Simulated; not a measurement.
# Fe(100) / 2 layers MgO / Fe(100) under bias, part 2 of 3

How much leaks through the barrier in Fe(100) / 2 layers MgO / Fe(100)?

unnamed code; plane-wave DFT, PBE+D3(BJ), PAW files, collinear spin; relaxation of a short slab with its lowest layers held; PAW set soft_1 (the session's first sound run).

So far. Step 2 (Relaxing the junction's middle): The largest force component on a free atom ends at 0.015 eV/Å, under the tolerance of 0.03, after 25 steps.

## (3) Current against voltage

Bulk layers are now laid under and over the relaxed middle, so that the leads repeat exactly. The density is solved on a 7×7 mesh with one point along the slab's normal, since vacuum closes the cell; the transmission takes a finer 18×18 mesh, because tunnelling weighs small parts of the zone. The current is taken at 300 K, and the energy step of 0.036 eV resolves that Fermi function; the density is filled with the wider smearing of 0.1 eV, which the coarser mesh needs. The outer part of each lead acts as a reservoir.

This step: plane-wave DFT, PBE, PAW files, collinear spin; density and current solved under bias between two reservoirs (Landauer), middle relaxed in a short slab, bulk layers laid on; PAW set soft_1.

System of this step: Fe(100) / 2 layers MgO / Fe(100). The cell holds 35 atoms: 31 Fe, 2 O and 2 Mg. Its edges and angles: a = 2.866 Å, b = 2.866 Å, c = 61.704 Å, α = 90.0°, β = 90.0°, γ = 90.0°. It derives from MgO and Fe. Regions: left lead, 16 atoms (16 Fe); barrier, 4 atoms (2 O and 2 Mg); right lead, 15 atoms (15 Fe). Vacuum lies along c.

input.yaml

```yaml
crystal:
  lattice:
    - [2.8665, 0.0, 0.0]
    - [0.0, 2.8665, 0.0]
    - [0.0, 0.0, 61.7035551475]
  atoms:
    - { symbol: Fe, position: [0.5, 0.5, 0.1134456513], spin: 3.0 }
    - { symbol: Fe, position: [0.0, 0.0, 0.1366736484], spin: 3.0 }
    - { symbol: Fe, position: [0.5, 0.5, 0.1599016455], spin: 3.0 }
    - { symbol: Fe, position: [0.0, 0.0, 0.1831296426], spin: 3.0 }
    - { symbol: Fe, position: [0.5, 0.5, 0.2063576397], spin: 3.0 }
    - { symbol: Fe, position: [0.0, 0.0, 0.2295856368], spin: 3.0 }
    - { symbol: Fe, position: [0.5, 0.5, 0.2528136339], spin: 3.0 }
    - { symbol: Fe, position: [0.0, 0.0, 0.276041631], spin: 3.0 }
    - { symbol: Fe, position: [0.5, 0.5, 0.2992696281], spin: 3.0 }
    - { symbol: Fe, position: [0.0, 0.0, 0.3224976252], spin: 3.0 }
    - { symbol: Fe, position: [0.5, 0.5, 0.3457256223], spin: 3.0 }
    - { symbol: Fe, position: [0.0, 0.0, 0.3689536194], spin: 3.0 }
    - { symbol: Fe, position: [0.5, 0.5, 0.3921816165], spin: 3.0 }
    - { symbol: Fe, position: [0.0, 0.0, 0.4154096136], spin: 3.0 }
    - { symbol: Fe, position: [0.5, 0.5, 0.4396525544], spin: 3.0 }
    - { symbol: Fe, position: [0.0, 0.0, 0.4606033527], spin: 3.0 }
    - { symbol: O, position: [0.0, 0.0, 0.495074913] }
    - { symbol: Mg, position: [0.5, 0.5, 0.4936863595] }
    - { symbol: O, position: [0.5, 0.5, 0.5290685352] }
    - { symbol: Mg, position: [0.0, 0.0, 0.5303522333] }
    - { symbol: Fe, position: [0.5, 0.5, 0.5634565791], spin: 3.0 }
    - { symbol: Fe, position: [0.0, 0.0, 0.5845903864], spin: 3.0 }
    - { symbol: Fe, position: [0.5, 0.5, 0.6078183835], spin: 3.0 }
    - { symbol: Fe, position: [0.0, 0.0, 0.6310463806], spin: 3.0 }
    - { symbol: Fe, position: [0.5, 0.5, 0.6542743777], spin: 3.0 }
    - { symbol: Fe, position: [0.0, 0.0, 0.6775023748], spin: 3.0 }
    - { symbol: Fe, position: [0.5, 0.5, 0.7007303719], spin: 3.0 }
    - { symbol: Fe, position: [0.0, 0.0, 0.723958369], spin: 3.0 }
    - { symbol: Fe, position: [0.5, 0.5, 0.7471863661], spin: 3.0 }
    - { symbol: Fe, position: [0.0, 0.0, 0.7704143632], spin: 3.0 }
    - { symbol: Fe, position: [0.5, 0.5, 0.7936423603], spin: 3.0 }
    - { symbol: Fe, position: [0.0, 0.0, 0.8168703574], spin: 3.0 }
    - { symbol: Fe, position: [0.5, 0.5, 0.8400983545], spin: 3.0 }
    - { symbol: Fe, position: [0.0, 0.0, 0.8633263516], spin: 3.0 }
    - { symbol: Fe, position: [0.5, 0.5, 0.8865543487], spin: 3.0 }
magnetization:
  spin_polarized: true
kpoints:
  mp_grid: { grid: [7, 7, 1] }
hamiltonian:
  xc: pbe
  pseudopotentials: { kind: paw, paw: { folder: soft_1 } }
scf:
  occupations: { method: fermi_dirac, width: 0.1 }
  max_iter: 80
output:
  current_voltage:
    leads: [[5, 7], [28, 30]]
    bias: [0.25, 0.5, 1.0]
    kmesh: [18, 18]
    de: 0.036
    electrode_ends: [15, 20]
  write_potential: true
  write_density: true
  volumetric_format: npy
  elf: true
```

On the command line:

```sh
$ dft run input.yaml --threads 4 --pin off --max-ram 15360MiB --backend cpu --events-out ev --progress --plain --runs-dir out
```

Numbers of over 12 decimals in the logs are rounded to 6 here.

The program printed:

```text
[...]
Crystal: 35 atoms, lattice volume = 507.007 Å³
Basis set: ecut = 420 eV, 9899 PW (Γ)
Bands: 373, of which v1, the nominal top of the filled ones, is band 264 counted from 1 (263 counted from 0)
Symmetry: 8 space group operations
[...]
k-points: 10 of 49
[...]
Starting moments: Σ|m| = 93 μB on 31 of 35 sites
[...]
SCF iter   1: F=—  HF=-143880.492065 eV  |F-HF|=—  |Δ(HF+E_count)|=         —  Δρ=8.38e-2 (↑8.38e-2 ↓5.37e-2)  dr2=1.16e2  dr2_m=1.15e1  M=72.779 μB ∫|m|=73.985 μB  β_m=0.30  ethr=3.10e-3  ⟨swp⟩=6.7  Hψ=29727  notcnv=0  defer=507
[...]
SCF iter  16: F=-143878.604003 eV  HF=-143878.604003 eV  |F-HF|=2.34e-8  |Δ(HF+E_count)|=   1.34e-8  Δρ=8.95e-7 (↑8.95e-7 ↓6.44e-7)  dr2=2.40e-8  dr2_m=9.40e-10  M=73.024 μB ∫|m|=76.752 μB  ethr=5.00e-12  ⟨swp⟩=13.0  Hψ=45576  notcnv=0
SCF 1 converged in 16 iterations: F = -143878.604003 eV  dr2 = 2.40e-8
[...]
bias +0 V, iteration  1: dr2 2.79e-1 eV, mean Fermi level 12.8189 eV
bias +0 V, iteration  2: dr2 1.53e-1 eV, mean Fermi level 12.8216 eV
bias +0 V, iteration  3: dr2 4.33e-3 eV, mean Fermi level 12.8173 eV
bias +0 V, iteration  4: dr2 8.71e-4 eV, mean Fermi level 12.8226 eV
bias +0 V, iteration  5: dr2 2.47e-3 eV, mean Fermi level 12.8207 eV
bias +0 V, iteration  6: dr2 7.11e-4 eV, mean Fermi level 12.8212 eV
bias +0 V, iteration  7: dr2 8.49e-4 eV, mean Fermi level 12.8216 eV
bias +0 V, iteration  8: dr2 2.01e-4 eV, mean Fermi level 12.8220 eV
bias +0 V, iteration  9: dr2 1.96e-4 eV, mean Fermi level 12.8215 eV
bias +0 V, iteration 10: dr2 2.25e-4 eV, mean Fermi level 12.8216 eV
bias +0 V, iteration 11: dr2 1.71e-4 eV, mean Fermi level 12.8217 eV
bias +0 V, iteration 12: dr2 7.55e-5 eV, mean Fermi level 12.8219 eV
bias +0 V, iteration 13: dr2 1.20e-5 eV, mean Fermi level 12.8216 eV
bias +0 V, iteration 14: dr2 1.36e-6 eV, mean Fermi level 12.8218 eV
bias +0 V, iteration 15: dr2 5.17e-6 eV, mean Fermi level 12.8218 eV
bias +0 V, iteration 16: dr2 2.70e-6 eV, mean Fermi level 12.8218 eV
bias +0 V, iteration 17: dr2 1.96e-6 eV, mean Fermi level 12.8218 eV
bias +0 V, iteration 18: dr2 7.28e-8 eV, mean Fermi level 12.8218 eV
bias +0.25 V, iteration  1: dr2 3.08e2 eV, mean Fermi level 12.8236 eV
bias +0.25 V, iteration  2: dr2 5.80e1 eV, mean Fermi level 12.8155 eV
bias +0.25 V, iteration  3: dr2 1.97e0 eV, mean Fermi level 12.8166 eV
bias +0.25 V, iteration  4: dr2 3.35e-1 eV, mean Fermi level 12.8227 eV
bias +0.25 V, iteration  5: dr2 2.57e-1 eV, mean Fermi level 12.8161 eV
bias +0.25 V, iteration  6: dr2 8.03e-2 eV, mean Fermi level 12.8241 eV
bias +0.25 V, iteration  7: dr2 2.97e-1 eV, mean Fermi level 12.8145 eV
bias +0.25 V, iteration  8: dr2 4.74e-2 eV, mean Fermi level 12.8272 eV
bias +0.25 V, iteration  9: dr2 5.06e-2 eV, mean Fermi level 12.8214 eV
bias +0.25 V, iteration 10: dr2 1.38e-2 eV, mean Fermi level 12.8197 eV
bias +0.25 V, iteration 11: dr2 1.07e-3 eV, mean Fermi level 12.8182 eV
bias +0.25 V, iteration 12: dr2 1.16e-3 eV, mean Fermi level 12.8186 eV
bias +0.25 V, iteration 13: dr2 3.40e-4 eV, mean Fermi level 12.8186 eV
bias +0.25 V, iteration 14: dr2 1.40e-4 eV, mean Fermi level 12.8187 eV
bias +0.25 V, iteration 15: dr2 1.61e-4 eV, mean Fermi level 12.8186 eV
bias +0.25 V, iteration 16: dr2 4.56e-5 eV, mean Fermi level 12.8187 eV
bias +0.25 V, iteration 17: dr2 2.24e-5 eV, mean Fermi level 12.8188 eV
bias +0.25 V, iteration 18: dr2 6.49e-6 eV, mean Fermi level 12.8188 eV
bias +0.25 V, iteration 19: dr2 3.89e-6 eV, mean Fermi level 12.8188 eV
bias +0.25 V, iteration 20: dr2 6.79e-6 eV, mean Fermi level 12.8188 eV
bias +0.25 V, iteration 21: dr2 2.44e-6 eV, mean Fermi level 12.8188 eV
bias +0.25 V, iteration 22: dr2 7.26e-7 eV, mean Fermi level 12.8188 eV
[...]
bias +1 V, iteration  1: dr2 3.98e-3 eV, mean Fermi level 12.8115 eV
bias +1 V, iteration  2: dr2 2.59e-3 eV, mean Fermi level 12.8108 eV
bias +1 V, iteration  3: dr2 7.43e-4 eV, mean Fermi level 12.8114 eV
bias +1 V, iteration  4: dr2 2.37e-4 eV, mean Fermi level 12.8106 eV
bias +1 V, iteration  5: dr2 2.69e-4 eV, mean Fermi level 12.8114 eV
bias +1 V, iteration  6: dr2 1.14e-4 eV, mean Fermi level 12.8112 eV
bias +1 V, iteration  7: dr2 2.07e-5 eV, mean Fermi level 12.8110 eV
bias +1 V, iteration  8: dr2 3.63e-6 eV, mean Fermi level 12.8109 eV
bias +1 V, iteration  9: dr2 9.41e-7 eV, mean Fermi level 12.8109 eV
bias +1 V, iteration 10: dr2 4.73e-7 eV, mean Fermi level 12.8109 eV
bias +1 V, iteration 11: dr2 1.10e-7 eV, mean Fermi level 12.8109 eV
bias +1 V, iteration 12: dr2 6.36e-8 eV, mean Fermi level 12.8109 eV
transmission: 396 of 3960 steps passed
transmission: 792 of 3960 steps passed
[...]
transmission: 4290 of 4290 steps passed
[...]
SCF converged after 16 iterations
Magnetization: 73.0244 μB (300.5122 up, 227.4878 down)
Absolute magnetization: 76.7540 μB (∫|ρ↑−ρ↓|, with the PAW one-centre terms)
[...]
Per-site moments (μB) at R_I (Å): [(2.983806, 1.024016), (2.415382, 1.024016), (2.413553, 1.024016), (2.292116, 1.024016), (2.298167, 1.024016), (2.274391, 1.024016), (2.281154, 1.024016), (2.267783, 1.024016), (2.277570, 1.024016), (2.270730, 1.024016), (2.287168, 1.024016), (2.285280, 1.024016), (2.309507, 1.024016), (2.457801, 1.024016), (2.378168, 0.991682), (2.587347, 0.877395), (0.035345, 0.836852), (-0.0033308 [...]
Free energy (F): -143878.604003 eV
[...]
Internal energy: -143877.494024 eV  (E = F + TS)
E sigma→0 (E₀):  -143878.049013 eV
Entropy (-TS):   -1.109979 eV (-31.714 meV/atom)
Fermi energy:    12.815359 eV
[...]
--- Band table (eV; the first three rows and the last of 20) ---
  k-point 0 ↑: bands = [... 260 lower, 11.6975, 11.7003, 11.7153, 11.7153, 11.7321, 11.7348, 11.7439, 11.7662, ... 105 higher]
  k-point 1 ↑: bands = [... 260 lower, 11.5796, 11.5822, 11.6330, 11.6784, 11.7170, 11.7236, 11.7372, 11.7663, ... 105 higher]
  k-point 2 ↑: bands = [... 260 lower, 11.6075, 11.6097, 11.6144, 11.6616, 11.6690, 11.6707, 11.6719, 11.7145, ... 105 higher]
  k-point 9 ↓: bands = [... 260 lower, 14.7140, 14.7396, 14.7479, 14.7489, 14.7654, 14.7683, 14.7730, 14.7790, ... 105 higher]
--- Current–voltage curve ---
  leads      : [5, 7] from 7.00 to 25.63 and [28, 30] from 36.07 to 54.70 Å, reservoirs outside 18.86 and 42.85
  electrodes : end at 28.42 and 34.77 Å
  density    : 394 bands, filled at a thermal energy of 1.000e-1 eV; current at 300 K
  bias (V)   current (A)   every other point   every other energy   edges, levels   drop (V)   electrons moved   misfit (meV)   iterations
        +0      0.0000e0            0.0000e0             0.0000e0        0.0000e0     +0.000            0.00e0           45.7   18
     +0.25     7.3927e-7           7.3084e-7            7.4039e-7       1.3502e-8     +0.247           3.21e-3           45.9   25
      +0.5     1.4825e-6           1.4372e-6            1.4827e-6       5.7959e-8     +0.492           7.12e-3           46.2   15
        +1     2.6376e-6           2.6364e-6            2.6345e-6       2.9904e-7     +0.983           1.44e-2           46.4   12
  At 0 V the conductance is 3.9559e-6 S, 4.8144e13 S/m².
```

Elapsed: 83 min, on 4 threads of Arm Neoverse V1, shared host; peak memory 6.8 GiB; 5.1 h of CPU time.

The column dr2 measures how far the density is from self-consistency, as an energy; F and HF (Harris–Foulkes) agree once it is small.

Numbers from this step:

| Quantity | Value |
| --- | --- |
| free energy | -143878.6040 eV |
| energy at zero smearing | -143878.0490 eV |
| Fermi energy | 12.82 eV |
| magnetization | 73.02 μB |
| absolute magnetization | 76.75 μB |
| conductance at 0 V | 4.81e13 S/m² |
| conductance at 0 V per cell | 0.05106 G₀ |
| current at 0.25 V | 7.39e-7 A |
| voltage drop at 0.25 V | 0.2472 V |
| current at 0.5 V | 1.48e-6 A |
| voltage drop at 0.5 V | 0.4920 V |
| current at 1 V | 2.64e-6 A |
| voltage drop at 1 V | 0.9835 V |
| cell area | 8.217 Å² |
| I/V at the lowest positive bias, per cell | 0.03817 G₀ |

Cell area 8.217 Å². Table of current through one cell by bias:

```
bias (V)  I (μA)  current ampere up (μA)  current_ampere down (μA)
   0.000       0                       0                         0
   0.250   0.739                   0.700                    0.0394
   0.500    1.48                    1.40                    0.0806
   1.000    2.64                    2.54                    0.0948
```

Curves for up to five of the biases; the window between the two Fermi levels is ±V/2. Table of transmission per spin, zone mean, spin up by energy, zero at the mean Fermi level; read off at these points:

```
energy (eV)     0 V  0.25 V   0.5 V     1 V
     -0.792       -       -       -  0.0174
     -0.720       -       -       -  0.0171
     -0.648       -       -       -  0.0315
     -0.612       -       -       -  0.0450
     -0.540       -       -  0.0534  0.0374
     -0.468       -       -  0.0611  0.0427
     -0.396       -  0.0706  0.0650  0.0429
     -0.360       -  0.0709  0.0647  0.0448
     -0.288  0.0751  0.0671  0.0706  0.0531
     -0.252  0.0758  0.0723  0.0677  0.0587
     -0.216  0.0750  0.0725  0.0685  0.0580
     -0.144  0.0735  0.0734  0.0719  0.0645
     -0.108  0.0721  0.0741  0.0742  0.0641
     -0.036  0.0718  0.0729  0.0735  0.0689
      0.000  0.0709  0.0702  0.0611  0.0729
      0.036  0.0707  0.0724  0.0728  0.0694
      0.108  0.0689  0.0724  0.0755  0.0764
      0.144  0.0595  0.0714  0.0747  0.0764
      0.216  0.0727  0.0708  0.0735  0.0780
      0.288  0.0763  0.0618  0.0714  0.0785
      0.360       -  0.0682  0.0724  0.0783
      0.396       -  0.0742  0.0611  0.0771
      0.468       -       -  0.0752  0.0767
      0.540       -       -  0.0798  0.0763
      0.612       -       -       -  0.0710
      0.648       -       -       -  0.0736
      0.720       -       -       -  0.0750
      0.792       -       -       -  0.0792
```

Curves for up to five of the biases; the window between the two Fermi levels is ±V/2. The transmission per spin, zone mean, spin down by energy, zero at the mean Fermi level; read off at these points:

```
energy (eV)      0 V   0.25 V    0.5 V      1 V
     -0.792        -        -        -  0.00341
     -0.720        -        -        -  0.00378
     -0.648        -        -        -  0.00323
     -0.540        -        -   0.0200  0.00757
     -0.468        -        -   0.0218   0.0104
     -0.396        -   0.0103   0.0129  0.00221
     -0.324        -  0.00814  0.00968  0.00337
     -0.252  0.00634  0.00591   0.0246  0.00202
     -0.144  0.00503  0.00774  0.00279  0.00131
     -0.072  0.00572  0.00486  0.00144  0.00101
      0.000   0.0589  0.00174  0.00103  0.00104
      0.072   0.0259  0.00142   7.4e-4   8.0e-4
      0.144  0.00112  0.00107   6.6e-4   8.8e-4
      0.252  0.00113   6.6e-4  0.00111   6.9e-4
      0.324        -   5.8e-4   5.4e-4   8.1e-4
      0.396        -   4.1e-4   4.6e-4   9.8e-4
      0.468        -        -   4.9e-4  0.00302
      0.540        -        -   4.5e-4  0.00140
      0.648        -        -        -   4.7e-4
      0.720        -        -        -   4.4e-4
      0.792        -        -        -   4.7e-4
```

Table of open channels of the leads at 0 V, zone mean by energy, zero at the Fermi level:

```
energy (eV)  channels left up  channels_left down  channels right up  channels_right down
     -0.288              2.19                1.19               2.19                 1.23
     -0.252              2.20                1.13               2.20                 1.14
     -0.216              2.17                1.10               2.17                 1.10
     -0.180              2.20                1.04               2.20                 1.06
     -0.144              2.18                1.03               2.18                 1.03
     -0.108              2.10               0.994               2.10                0.981
     -0.072              2.07               0.969               2.04                0.969
     -0.036              2.07               0.870               2.04                0.870
      0.000              1.93               0.883               1.93                0.870
      0.036              1.91               0.870               1.91                0.870
      0.072              1.76               0.815               1.76                0.815
      0.108              1.54               0.796               1.54                0.821
      0.144              1.44               0.846               1.44                0.821
      0.180              1.23               0.883               1.23                0.883
      0.216              1.21               0.907               1.21                0.907
      0.252              1.13               0.858               1.16                0.858
      0.288              1.10               0.895               1.10                0.895
```

Table of Hartree potential energy less that at 0 V, planar mean by z:

```
z (Å)  0.25 V (eV)  0.5 V (eV)  1 V (eV)
    0      -0.0028     -0.0047   -0.0086
    2       0.0447      0.0905     0.182
    4       0.0914       0.184     0.368
    6        0.123       0.247     0.493
    8        0.122       0.245     0.489
   10        0.122       0.245     0.489
   12        0.121       0.243     0.487
   14        0.121       0.243     0.485
   16        0.120       0.241     0.481
   18        0.120       0.240     0.477
   20        0.121       0.239     0.478
   22        0.120       0.238     0.475
   24        0.120       0.239     0.475
   26        0.117       0.235     0.472
   28        0.117       0.244     0.494
   30       0.0668       0.143     0.293
   32      -0.0269     -0.0657    -0.130
   34       -0.104      -0.234    -0.465
   36       -0.125      -0.252    -0.506
   38       -0.126      -0.251    -0.505
   40       -0.127      -0.252    -0.506
   42       -0.127      -0.253    -0.507
   44       -0.127      -0.253    -0.506
   46       -0.127      -0.253    -0.507
   48       -0.127      -0.253    -0.507
   50       -0.127      -0.254    -0.509
   52       -0.128      -0.255    -0.510
   54       -0.128      -0.255    -0.511
   56       -0.127      -0.253    -0.506
   58      -0.0906      -0.181    -0.359
   60      -0.0434     -0.0859    -0.171
```

Spin density in the ca plane at fractional y = 0.500, with atoms of Fe and Mg and O within 0.2 Å of it.

Ten even steps from '0' (0.0 e/Å³) to '9' (4.6 e/Å³), each cell a mean:
```
00000000000000000000000000000000000000000000
00000000000000000000000000000000000000000000
00014200000000000000000024100001320000013200
00048510000000000000000169400003861000048510
00036300000000000000000147300002641000036300
00001000000000000000000011000000110000001000
00000000000000000000000000000000000000000000
00000000000000000000000000000000000000000000
```
Columns run along c (16.0 Å, from fractional 0.42 to 0.68 of the cell), rows up along a (2.9 Å). Atoms in or near the plane, at fractional coordinates: Fe at (0.44, 0.50), Mg at (0.49, 0.50), O at (0.53, 0.50), Fe at (0.56, 0.50), Fe at (0.61, 0.50), Fe at (0.65, 0.50).

Valence density in the ca plane at fractional y = 0.500, with atoms of Fe and Mg and O within 0.2 Å of it. It is the smooth field of the valence electrons, not physical close to the nuclei.

Ten steps, logarithmic in the rise over the least value, from '0' (0 e/Å³) to '9' (25 e/Å³), each cell a mean:
```
11111111111111111000000000001000011111111111
11113321111123211000001000123210123211112332
11137862111378621000157510245521368631125775
11159983111589841000279831367632489841127996
11148973111489731000168721256531489731126886
11125542111255421000024300134321245421113553
11111111111111111000000000011100011111111111
11111111111111111000000000000000001111111111
```
Columns run along c (16.0 Å, from fractional 0.36 to 0.62 of the cell), rows up along a (2.9 Å). Atoms in or near the plane, at fractional coordinates: Fe at (0.39, 0.50), Fe at (0.44, 0.50), Mg at (0.49, 0.50), O at (0.53, 0.50), Fe at (0.56, 0.50), Fe at (0.61, 0.50).

ELF in the ca plane at fractional y = 0.500, with atoms of Fe and Mg and O within 0.2 Å of it. It is the smooth field of the valence electrons, not physical close to the nuclei.

Ten even steps from '0' (0.04) to '9' (0.86), each cell a mean:
```
33322244332000000123211222333332223333322233
43212123442000001488741122224421222343212123
32246422452023202798961256323313652232146422
31269721452031212884772389622215983131269721
32258622452032312886871268522214873132258621
43123223442012101699851133223322332243123213
33211134432000000256521111234331112333311123
33333344321000000001001233443333334333433343
```
Columns run along c (16.0 Å, from fractional 0.42 to 0.68 of the cell), rows up along a (2.9 Å). Atoms in or near the plane, at fractional coordinates: Fe at (0.44, 0.50), Mg at (0.49, 0.50), O at (0.53, 0.50), Fe at (0.56, 0.50), Fe at (0.61, 0.50), Fe at (0.65, 0.50).

The biased cycles converged, and the potential of a lead differs from one period to the next by at most 46 meV, within some hundredths of an eV as wanted.

By hand: at 1 V the transmission averages 0.0340 per spin between −V/2 and V/2, so I ≈ G0 T V = 7.748×10⁻⁵ S × 0.0340 × 1 V = 2.6e-6 A, against 2.6e-6 A from the program's sum.

## (4) Slope of the curve

This step: plane-wave DFT, PBE, PAW files, collinear spin; density and current solved under bias between two reservoirs (Landauer), differences of the sweep; PAW set soft_1.

Table of dI/dV by differences by bias:

```
bias (V)  dI/dV by differences (G0 a cell)
   0.125                            0.0382
   0.375                            0.0384
   0.750                            0.0298
```

(Part 2 of 3 ends here.)

[Logs are printed without paths, hosts, clocks, repeated set-up lines and the standing remarks that a program may print on its own settings, such as how far it seeks lower states.]

[Hosts, paths, dates, database ids (printed as entryN), source tags and the programs' standing remarks are cut or masked in the printed files.]
